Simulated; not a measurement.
# The hBN bilayer (AB) between two gates, part 3 of 3

Aim: screening and gap of the neutral hBN bilayer (AB) between oppositely charged gates.

Plane-wave DFT, PBE-D3(BJ), built-in PAW (the session's first sound run).

So far, gap on the k-mesh (eV): step 2 (relaxation) 4.49; step 3 (gated layer, displacement field 0, start network) 4.49; step 4 (gated layer, displacement field 0.905 V/nm) 4.42; step 5 (gated layer, displacement field 1.81 V/nm) 4.31; step 6 (gated layer, displacement field 2.71 V/nm) 4.19.

### 7. Gated layer, displacement field 3.62 V/nm

The input, input.yaml:

```yaml
crystal:
  lattice:
    - [2.507647878, 0.0, 0.0]
    - [-1.253823939, 2.1716867661, 0.0]
    - [0.0, 0.0, 36.5412825128]
  atoms:
    - { symbol: "N", position: [0.6666666667, 0.3333333333, 0.4542807165] }
    - { symbol: B, position: [0.3333333333, 0.6666666667, 0.4543049636] }
    - { symbol: "N", position: [0.0, 0.0, 0.5457192835] }
    - { symbol: B, position: [0.6666666667, 0.3333333333, 0.5456759975] }
  periodic: [true, true, false]
  symmetry: { detect: true }
kpoints:
  mp_grid: { grid: [36, 36, 1] }
  band_path:
    path: [[0, 0, 0], [0.5, 0, 0], [0.33333333, 0.33333333, 0], [0, 0, 0]]
    npoints: 16
hamiltonian:
  xc: pbe
  dispersion: d3bj
scf:
  occupations: { method: fermi_dirac, width: 0.02585 }
  convergence: { dr2_threshold: 1.0e-10 }
output:
  forces: true
  eigenvalues: true
  dos: { projected: true, e_range: [-3, 3], de: 0.01 }
  write_potential: true
  write_density: true
  volumetric_format: npy
  elf: true
external_charges:
  - { charge: 0, barrier: 10, axis: 3, height: 23.441, sigma: 0.25 }
  - { charge: -0.010892, axis: 3, height: 24.941, sigma: 0.5 }
  - { charge: 0, barrier: 10, axis: 3, height: 13.1, sigma: 0.25 }
  - { charge: 0.010892, axis: 3, height: 11.6, sigma: 0.5 }
```

On the command line:

```bash
> dft run input.yaml --threads 2 --pin off --max-ram 4096MiB --backend cpu --events-out ev --progress --plain --runs-dir out
```

Numbers of over 12 decimals in the logs are rounded to 6 here.

Output:

```text
[...]
Crystal: 4 atoms, lattice volume = 198.997 Å³
Basis set: ecut = 420 eV, 3861 PW (Γ), exchange–correlation on 36×36×500 points (8 copies of the dense FFT grid, shifted against one another)
Bands: 12, of which v1, the nominal top of the filled ones, is band 8 counted from 1 (7 counted from 0)
Symmetry: 6 space group operations
[...]
k-points: 127 of 1296 (time reversal used)
[...]
max |Σ_I F_I| component, the external charges' with the atoms': 3.65e-6 eV/Å
--- Band table (eV; the first three rows and the last of 127) ---
  k-point 0: bands = [... 4 lower, -7.4577, -7.4577, -6.8874, -6.8874, -0.8892, 0.5134, 2.5540, 5.4677]
  k-point 1: bands = [... 4 lower, -7.5225, -7.4878, -6.9523, -6.9175, -0.8629, 0.5376, 2.5704, 5.4321]
  k-point 2: bands = [... 4 lower, -7.7126, -7.5757, -7.1425, -7.0055, -0.7848, 0.6093, 2.6179, 5.3670]
  k-point 126: bands = [... 4 lower, -13.2609, -12.7084, -6.1423, -5.5579, -1.4812, -0.8535, 6.2732, 6.3624]
[key lines of the parts left out:]
SCF converged after 11 iterations
Free energy (F): -1085.237536 eV
Fermi energy:    -3.525687 eV
```

It took 24 s on 2 threads of Intel Xeon at 2.70GHz, shared host; peak memory 0.62 GiB.

Running mean over a fixed 2.8 Å (it still follows the layers) of the planar mean; beyond a gate it holds the 10 eV model barrier. Electron's electrostatic potential energy less the Fermi level against z:

| z (Å) | electron's electrostatic potential energy less the Fermi level (eV) |
| --- | --- |
| 4 | 11.8 |
| 5 | 11.8 |
| 6 | 11.8 |
| 7 | 11.8 |
| 8 | 11.8 |
| 9 | 11.8 |
| 10 | 11.8 |
| 11 | 11.9 |
| 12 | 10.9 |
| 13 | 7.67 |
| 14 | 4.32 |
| 15 | -0.400 |
| 16 | -7.31 |
| 17 | -7.45 |
| 18 | -3.01 |
| 19 | -5.97 |
| 20 | -7.04 |
| 21 | -4.61 |
| 22 | 3.77 |
| 23 | 7.94 |
| 24 | 11.9 |
| 25 | 15.0 |
| 26 | 15.2 |
| 27 | 15.2 |
| 28 | 15.2 |
| 29 | 15.2 |
| 30 | 15.2 |
| 31 | 15.2 |
| 32 | 15.2 |
| 33 | 15.2 |

The gap, the smaller of path and mesh, is 4.077 eV.

### 8. Gated layer, displacement field -1.81 V/nm

input.yaml, as its differences from that of step 7:

```diff
@@ -33,4 +33,4 @@
   - { charge: 0, barrier: 10, axis: 3, height: 23.441, sigma: 0.25 }
-  - { charge: -0.010892, axis: 3, height: 24.941, sigma: 0.5 }
+  - { charge: 0.005446, axis: 3, height: 24.941, sigma: 0.5 }
   - { charge: 0, barrier: 10, axis: 3, height: 13.1, sigma: 0.25 }
-  - { charge: 0.010892, axis: 3, height: 11.6, sigma: 0.5 }
+  - { charge: -0.005446, axis: 3, height: 11.6, sigma: 0.5 }
```

Output:

```text
[...]
Crystal: 4 atoms, lattice volume = 198.997 Å³
Basis set: ecut = 420 eV, 3861 PW (Γ), exchange–correlation on 36×36×500 points (8 copies of the dense FFT grid, shifted against one another)
Bands: 12, of which v1, the nominal top of the filled ones, is band 8 counted from 1 (7 counted from 0)
Symmetry: 6 space group operations
[...]
k-points: 127 of 1296 (time reversal used)
[...]
max |Σ_I F_I| component, the external charges' with the atoms': 1.87e-6 eV/Å
--- Band table (eV; the first three rows and the last of 127) ---
  k-point 0: bands = [... 4 lower, -7.2303, -7.2303, -7.1071, -7.1071, -0.6652, 0.3715, 2.5154, 5.6870]
  k-point 1: bands = [... 4 lower, -7.2951, -7.2604, -7.1719, -7.1371, -0.6382, 0.3951, 2.5314, 5.6546]
  k-point 2: bands = [... 4 lower, -7.4853, -7.3620, -7.3484, -7.2249, -0.5582, 0.4650, 2.5777, 5.5892]
  k-point 126: bands = [... 4 lower, -13.0511, -12.9215, -5.9016, -5.7943, -1.1958, -1.1310, 6.2959, 6.6597]
[key lines of the parts left out:]
SCF converged after 12 iterations
Free energy (F): -1085.252161 eV
Fermi energy:    -3.547607 eV
```

It took 32 s on 2 threads; peak memory 0.62 GiB.

The gap, the smaller of path and mesh, is 4.503 eV.

### 9. The series together

This step: plane-wave DFT, PBE-D3(BJ), built-in PAW; response to a displacement field between two gates.

The potential behind each gate is read from every run and counted from the uncharged case.

This step gave:

```
electrostatic distance between the gates : 9.213 Å
geometric distance between the gates     : 13.34 Å
```

Electron's potential behind the upper gate less behind the lower, less the value without field. Step of the electron's potential energy between the gates against displacement field D/eps0:

| displacement field D/eps0 (V/nm) | step of the electron's potential energy between the gates (eV) |
| --- | --- |
| -1.81 | -1.67 |
| 0.00 | 0 |
| 0.90 | 0.834 |
| 1.81 | 1.67 |
| 2.71 | 2.50 |
| 3.62 | 3.33 |

The smaller of the gaps on the path and on the k-mesh, counted as 0 under 0.03 eV. Table of gap by displacement field D/eps0:

| displacement field D/eps0 (V/nm) | gap (eV) |
| --- | --- |
| -1.81 | 4.50 |
| 0.00 | 4.49 |
| 0.90 | 4.42 |
| 1.81 | 4.31 |
| 2.71 | 4.19 |
| 3.62 | 4.08 |

By hand: 3.62 V/nm over the 13.34 Å between the sheets would give 4.83 V in vacuum; the run has 3.33 V, as over 9.21 Å.

### 10. A changed input

This step: plane-wave DFT, PBE-D3(BJ), built-in PAW, but for the change named below.

A run with a changed input: it repeats the earlier run at 0.905 V/nm with hamiltonian.xc from pbe to rpbe, crystal.symmetry from detect: true to detect: false and scf.eigensolver.kind to davidson.

input.yaml, as its differences from that of step 8:

```diff
@@ -11,3 +11,3 @@
   periodic: [true, true, false]
-  symmetry: { detect: true }
+  symmetry: { detect: false }
 kpoints:
@@ -18,3 +18,3 @@
 hamiltonian:
-  xc: pbe
+  xc: rpbe
   dispersion: d3bj
@@ -23,2 +23,3 @@
   convergence: { dr2_threshold: 1.0e-10 }
+  eigensolver: { kind: davidson }
 output:
@@ -26,3 +27,2 @@
   eigenvalues: true
-  dos: { projected: true, e_range: [-3, 3], de: 0.01 }
   write_potential: true
@@ -30,7 +30,6 @@
   volumetric_format: npy
-  elf: true
 external_charges:
   - { charge: 0, barrier: 10, axis: 3, height: 23.441, sigma: 0.25 }
-  - { charge: 0.005446, axis: 3, height: 24.941, sigma: 0.5 }
+  - { charge: -0.002723, axis: 3, height: 24.941, sigma: 0.5 }
   - { charge: 0, barrier: 10, axis: 3, height: 13.1, sigma: 0.25 }
-  - { charge: -0.005446, axis: 3, height: 11.6, sigma: 0.5 }
+  - { charge: 0.002723, axis: 3, height: 11.6, sigma: 0.5 }
```

Output:

```text
[...]
Crystal: 4 atoms, lattice volume = 198.997 Å³
Basis set: ecut = 420 eV, 3861 PW (Γ), exchange–correlation on 36×36×500 points (8 copies of the dense FFT grid, shifted against one another)
Bands: 12, of which v1, the nominal top of the filled ones, is band 8 counted from 1 (7 counted from 0)
Symmetry: 1 space group operations
k-points: 650 of 1296 (time reversal used)
[...]
SCF iter  13: F=-1091.543478 eV  HF=-1091.543478 eV  |F-HF|=1.93e-11  |Δ(HF+E_count)|=  2.18e-10  Δρ=1.11e-7  dr2=1.79e-11  ethr=5.05e-12  ⟨swp⟩=3.1  Hψ=15915  notcnv=0  defer=61
the search or the solves at the SCF's close seem to have found levels that the self-consistency loop had missed (the run counts 1). By its estimate they hold under 1e-12 electrons; where the run keeps them, the occupations were computed again with them
SCF 1 converged in 13 iterations: F = -1091.543478 eV  dr2 = 1.79e-11
  Residual-converged pass: ⟨swp⟩=8.2  Hψ=43863  notcnv=0  max |occ|·‖R‖ = 1.0e-8 eV (tolerance 1.0e-8 eV)  dr2=1.01e-11  dr2_onsite=4.92e-13  max |Δocc| = 0.0e0
[...]
SCF converged after 13 iterations
Free energy (F): -1091.543478 eV
[...]
Internal energy: -1091.543478 eV  (E = F + TS)
E sigma→0 (E₀):  -1091.543478 eV
Fermi energy:    -3.378077 eV
[...]
--- Forces (eV/Å), atoms and charges each counted from 1 ---
  atom   1  N     -0.00000002     0.00001349    -0.00501352
  atom   2  B      0.00000002    -0.00001351     0.05085746
  atom   3  N      0.00000002     0.00001332    -0.04035239
  atom   4  B     -0.00000001    -0.00001332    -0.00530283
  external charge   1     0.00000000     0.00000000     0.00171518
  external charge   2     0.00000000     0.00000000    -0.00012333
  external charge   3     0.00000000     0.00000000    -0.00190160
  external charge   4     0.00000000     0.00000000     0.00012304
  max |Σ_I F_I| component, the external charges' with the atoms': 2.01e-6 eV/Å
--- Band table (eV; the first three rows and the last of 650) ---
  k-point 0: bands = [... 4 lower, -7.1486, -7.1486, -6.9258, -6.9258, -0.5307, 0.3629, 2.6644, 5.8117]
  k-point 1: bands = [... 4 lower, -7.2140, -7.1787, -6.9912, -6.9559, -0.5038, 0.3866, 2.6816, 5.7700]
  k-point 2: bands = [... 4 lower, -7.4057, -7.2668, -7.1830, -7.0439, -0.4243, 0.4571, 2.7313, 5.7020]
  k-point 649: bands = [... 4 lower, -9.9415, -9.7183, -6.8150, -6.4446, -1.1056, -0.5377, 3.9568, 4.1678]
```

Elapsed: 2.5 min, on 2 threads; peak memory 0.96 GiB.

Numbers from this step:

| Property | Result |
| --- | --- |
| gap on the k-mesh | 4.497 eV |
| gap along the path | 4.497 eV |
| smallest direct gap along the path | 4.497 eV |
| gap, the smaller of path and mesh | 4.497 eV |
| potential beyond the upper barrier and gate, less the barrier, from the Fermi level | 3.851 eV |

The electronic bands at the labelled points (eV, zero at the Fermi level of the run, which the smearing sets inside the gap):

| point | band 5 | band 6 | band 7 | band 8 | band 9 | band 10 | band 11 | band 12 |
| --- | --- | --- | --- | --- | --- | --- | --- | --- |
| Γ | -3.77 | -3.77 | -3.55 | -3.55 | 2.85 | 3.74 | 6.04 | 9.19 |
| halfway | -6.42 | -5.52 | -5.38 | -5.16 | 4.73 | 5.32 | 6.14 | 7.52 |
| M | -6.56 | -6.34 | -3.44 | -3.07 | 2.27 | 2.84 | 7.33 | 7.55 |
| halfway | -7.92 | -7.69 | -3.06 | -2.72 | 2.36 | 2.80 | 9.17 | 9.45 |
| K | -9.63 | -9.41 | -2.47 | -2.24 | 2.26 | 2.54 | 10.01 | 10.13 |
| halfway | -6.35 | -6.13 | -5.92 | -5.05 | 5.31 | 5.61 | 5.79 | 7.23 |
| Γ | -3.77 | -3.77 | -3.55 | -3.55 | 2.85 | 3.74 | 6.04 | 9.19 |

The electronic bands as a text plot (rows in eV, shown from -10.2 to 7.1 only):

```
    6.7 |      ++++  +  ++                       ++    +++++
    6.0 |++++++    +++++                           ++++     +++++
    5.3 |        +++++                             ++++++
    4.6 |      +++++  +++                        ++   ++++++
    3.8 |++++++++       ++                     ++        ++++++++
    3.1 |++++++          ++++++++++++       ++++            +++++
    2.4 |                 +++++++++++++++++++
    1.7 |
    1.0 |
    0.2 |
   -0.5 |
   -1.2 |
   -1.9 |                              *****
   -2.7 |                      ****************
   -3.4 |***             ***********         ****              **
   -4.1 |*******      ******                   ****       *******
   -4.8 |   *************                        ***** ******
   -5.5 |      * *******                           *  ******
   -6.3 |      ****** **********                    ********
   -7.0 |****** ****           ***               ***  ****  *****
   -7.7 |*******   **             ***           *** **    *******
   -8.4 |           **              ***      ***   *
   -9.2 |            ***              *******   ***
   -9.9 |             ***              **********
         Γ                   M           K                      Γ
```

Force by atom:

| atom | x (eV/Å) | y (eV/Å) | z (eV/Å) | size |
| --- | --- | --- | --- | --- |
| N1 | 0.0000 | 0.0000 | -0.0050 | 0.0050 |
| B2 | 0.0000 | 0.0000 | 0.0509 | 0.0509 |
| N3 | 0.0000 | 0.0000 | -0.0404 | 0.0404 |
| B4 | 0.0000 | 0.0000 | -0.0053 | 0.0053 |

| quantity | this run | earlier run | difference |
| --- | --- | --- | --- |
| gap along the path (eV) | 4.497 | 4.418 | 0.079 |
| smallest direct gap along the path (eV) | 4.497 | 4.424 | 0.072 |
| gap on the k-mesh (eV) | 4.497 | 4.418 | 0.079 |
| potential beyond the upper barrier and gate, less the barrier, from the Fermi level (eV) | 3.851 | 4.006 | -0.15 |

What moves beyond 0.01 in its unit (for the dipole 0.5 % and 5e-5 e·Å): potential beyond the upper barrier and gate, less the barrier, from the Fermi level (-0.155 eV), gap along the path (+0.079 eV), gap on the k-mesh (+0.079 eV) and smallest direct gap along the path (+0.0724 eV).

### 11. Varying the input

This step: plane-wave DFT, PBE-D3(BJ), built-in PAW.

An input spoilt on purpose, to show how the run answers: it repeats the earlier run at 0.905 V/nm with crystal.lattice to [[1.75535351, 0.0, -0.0], [-0.87767676, 1.52018074, 0.0], [0.0, 0.0, 25.57889776]], and scf.max_iter set to 50.

The cell differs from the one that the last finished run ended in (a 2.508 → 1.755 Å, b 2.508 → 1.755 Å, c 36.541 → 25.579 Å).

input.yaml, as its differences from that of step 10:

```diff
@@ -2,5 +2,5 @@
   lattice:
-    - [2.507647878, 0.0, 0.0]
-    - [-1.253823939, 2.1716867661, 0.0]
-    - [0.0, 0.0, 36.5412825128]
+    - [1.75535351, 0.0, 0.0]
+    - [-0.87767676, 1.52018074, 0.0]
+    - [0.0, 0.0, 25.57889776]
   atoms:
@@ -11,3 +11,3 @@
   periodic: [true, true, false]
-  symmetry: { detect: false }
+  symmetry: { detect: true }
 kpoints:
@@ -18,3 +18,3 @@
 hamiltonian:
-  xc: rpbe
+  xc: pbe
   dispersion: d3bj
@@ -23,3 +23,3 @@
   convergence: { dr2_threshold: 1.0e-10 }
-  eigensolver: { kind: davidson }
+  max_iter: 50
 output:
```

Output:

```text
Error: external_charges (a charge that the atoms' files do not serve) (external_charges[3], a sheet, lies 0.02 Å from atom 0 (N), within 1.03 Å plus six of its widths, and a PAW file's own terms there do not include the sheet; place the sheet farther away) — an external charge that reaches too far into the augmentation sphere of an atom on a fully relativistic file, on a PAW file that does not hold its frozen core, l [...]
crystal.periodic: the vector that does not repeat, 0.000° off the slab's normal and 25.579 Å along it as the deck builds it, stands along the normal, 28.478 Å long
```

The job ended after 0.07 s (2 threads; peak memory 0.078 GiB).

The program refused the input before any cycle.

The program's message: “Error: external_charges (a charge that the atoms' files do not serve) (external_charges[3], a sheet, lies 0.02 Å from atom 0 (N), within 1.03 Å plus six of its widths, and a PAW file's own terms there …”

The fault put into the input: a lattice far too small.

### 12. Outcome

```yaml
gap_with_uncharged_gates: 4.49 eV
electrostatic_distance_between_the_gates: 9.21 Å
geometric_distance_between_the_gates: 13.3 Å
gap_at_3p62_v_nm: 4.08 eV
```

The gap goes from 4.49 to 4.08 eV at 3.6 V/nm. The layers screen the field: the voltage is that of a vacuum gap 4.1 Å narrower than the real distance. The gates are charged sheets behind model barriers, not atoms. Gaps are the smaller of those on the path and on the mesh; band edges between these points would make them smaller still.

[Logs are printed without paths, hosts, clocks, repeated set-up lines and the standing remarks that a program may print on its own settings, such as how far it seeks lower states.]

[Hosts, paths, dates, database ids (printed as entryN), source tags and the programs' standing remarks are cut or masked in the printed files.]

[Maps of the electrostatic potential energy from the program leave out the sawtooth potential of an applied field or a dipole correction, so their vacuum need not be flat; planar profiles and work functions include it.]
